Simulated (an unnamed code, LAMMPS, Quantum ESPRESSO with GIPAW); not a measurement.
# What 27Al NMR sees in a model aluminate glass

The model is an aluminate glass of 26 atoms, Al8Ba3O15, relaxed by DFT.

```
atom  surroundings                                             further  mean bond (Å)  bridge angle (°)
 Al1         Al[4]  next 5 Al (an anion bridges three) (a shared edge)          1.790               143
 Al2         Al[4]                                           next 4 Al          1.764               121
 Al3         Al[4]                  next 5 Al (an anion bridges three)          1.829               130
 Al4         Al[5]  next 6 Al (an anion bridges three) (a shared edge)          1.910               139
 Al5         Al[4]                                           next 4 Al          1.778               136
 Al6         Al[4]                  next 5 Al (an anion bridges three)          1.763               116
 Al7         Al[4]                                           next 4 Al          1.789               134
 Al8         Al[4]  next 5 Al (an anion bridges three) (a shared edge)          1.783               133
```

Estimate the calculated NMR parameters of the sites listed (PBE; shieldings by GIPAW, field gradients by a separate PAW run).

To turn shieldings into shifts, lines fitted to measured solids are used. 27Al: δ = (560.1 − σ) / 0.902, zero at aqueous Al3+, fitted to 7 measured sites in Al2O3, Al2PO4(OH)3, Al2SiO5, AlOOH, AlPO4 and Na2Al2B2O7, with a scatter of 4.0 ppm (standard error over the points kept). Those crystals were relaxed in atoms and cell by the unnamed code on the PAW set used for this model (soft_1). The σ that goes into the line is σ_iso plus the shape term of a spherical sample, 8.3 ppm here. Of the shifts, some of 27Al (fitted from 12.6 to 70.3 ppm) lie beyond the fitted range, where the error can exceed the scatter.

σ_iso holds no macroscopic shape term. C_Q is for 27Al.

```
atom  σ_iso (ppm)  span (ppm)  δ_iso (ppm)  C_Q (MHz)   η_Q
 Al1        487.0        72.2         71.8      10.01  0.28
 Al2        472.2        46.2         88.1      -5.77  0.60
 Al3        490.7        48.9         67.7      -8.52  0.84
 Al4        502.8        55.1         54.2      -5.02  0.59
 Al5        479.6        26.9         79.9       4.09  0.82
 Al6        471.1        20.9         89.3       3.25  0.84
 Al7        481.3        37.0         78.0       6.04  0.21
 Al8        480.7        39.8         78.7      17.26  0.16
```

Higher coordination shields Al: the mean shift drops by 25 ppm for each further neighbour, judged on single atoms in some classes. Over the 7 sites of class Al[4], δ_iso falls with the mean bond length, by 3.3 ppm for each 0.01 Å (correlation -0.92; few points, so a rough guide). The shares of structural units belong to this one small cell, cooled at 20 K/ps, and are not those of a real glass; strain and the lack of motion tend to raise C_Q of tetrahedral and modifier sites. In tests on four oxide crystals this set-up gave field gradients 4 to 9 % above those of a second PAW code at oxygen, and 6 % below at Al in corundum. Spin-orbit coupling is missing, which matters for the heavy atoms and their light neighbours. The k mesh (2×2×2, shifted) is coarse and was not converged for this cell. The reference line of 27Al has a scatter of 4.0 ppm.

Wall times in the study that this comes from, which may hold more runs than are used here (PBE, Ba3Al8O15, 26 atoms, k-mesh 2×2×2), on shared hosts:

| program | run | cutoff | hardware | wall time |
| --- | --- | --- | --- | --- |
| unnamed code | SCF and fields at the nuclei | 420 eV | 4 threads of Arm Neoverse V2 | 7.8 s |

Each time is that of one step. Some steps read the files of earlier runs, which need not all be listed here.

[Logs are printed without paths, hosts, clocks, repeated set-up lines and the standing remarks that a program may print on its own settings, such as how far it seeks lower states.]

[Hosts, paths, dates, database ids (printed as entryN), source tags and the programs' standing remarks are cut or masked in the printed files.]

[Where a shifted k mesh is named, it is that of the shielding runs; field gradients and relaxations by the unnamed code can have run on the unshifted mesh.]

[This study's Quantum ESPRESSO runs used a patched development version (8.0dev).]
